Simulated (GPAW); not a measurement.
Computed results, one entry a study.

Geometry or basis: what sets the conductance of CO in line between two Pt chains. The cell holds 18 atoms: 16 Pt, 1 C and 1 O. Cell: a = 9.000 Å, b = 9.000 Å, c = 40.681 Å, α = 90.0°, β = 90.0°, γ = 90.0°. Regions: left lead, 8 atoms (8 Pt); channel, 2 atoms (1 C and 1 O); right lead, 8 atoms (8 Pt). Vacuum lies along a and b. The structure is stacked along c, and the current runs across the ab planes. The calculation used GPAW LCAO, PAW setups; Landauer transmission from Green's functions with principal layers (ASE), zero bias (and 2 further levels or steps) in GPAW 26.7.0, with DZP basis, PBE, grid spacing 0.18 Å, smearing width 0.1 eV, energies (-2, 2, 0.025) eV, broadening 0.0001 eV, 1×1×2 SCF mesh, 10 k-points along the leads, period 12 Å, temperature 300 K, bias (0.1, 0.2, 0.5, 1, 1.5, 2) V in one of its runs. The conductance is 1.29 G₀ and the transmission at the Fermi level, mean of the spins is 1.29. The thermopower is about 0 (under 1.5 μV/K). It took 7 runs, 57 min in all on 1 thread of Arm Neoverse V1, shared host (the runs of this entry). In the dzp basis the junction conducts 1.29 G₀ at 300 K, with T = 1.29 a spin at the Fermi level; the sz basis reaches that conductance within 10 %. Relaxation moved atoms by up to 0.13 Å and took the conductance from 1.59 to 1.29 G₀, as a ratio a larger change than the step from dzp to the minimal basis. The leads kept an estimated spacing and the cell its length, so the junction may be under some tension or compression. The geometry comes from the orbital basis, which tends to overbind, and kept the symmetry of the start, so a structure of lower symmetry may lie lower. The run had no spin polarisation, so a magnetic state, which chains and small molecules with open shells often have, wasn't tested. Spin-orbit coupling is left out, which matters for the heavy atoms here. The currents use the zero-bias T(E) throughout, which holds only while the bias is small against the distance to the nearest feature.

[Hosts, paths, dates, database ids (printed as entryN), source tags and the programs' standing remarks are cut or masked in the printed files.]
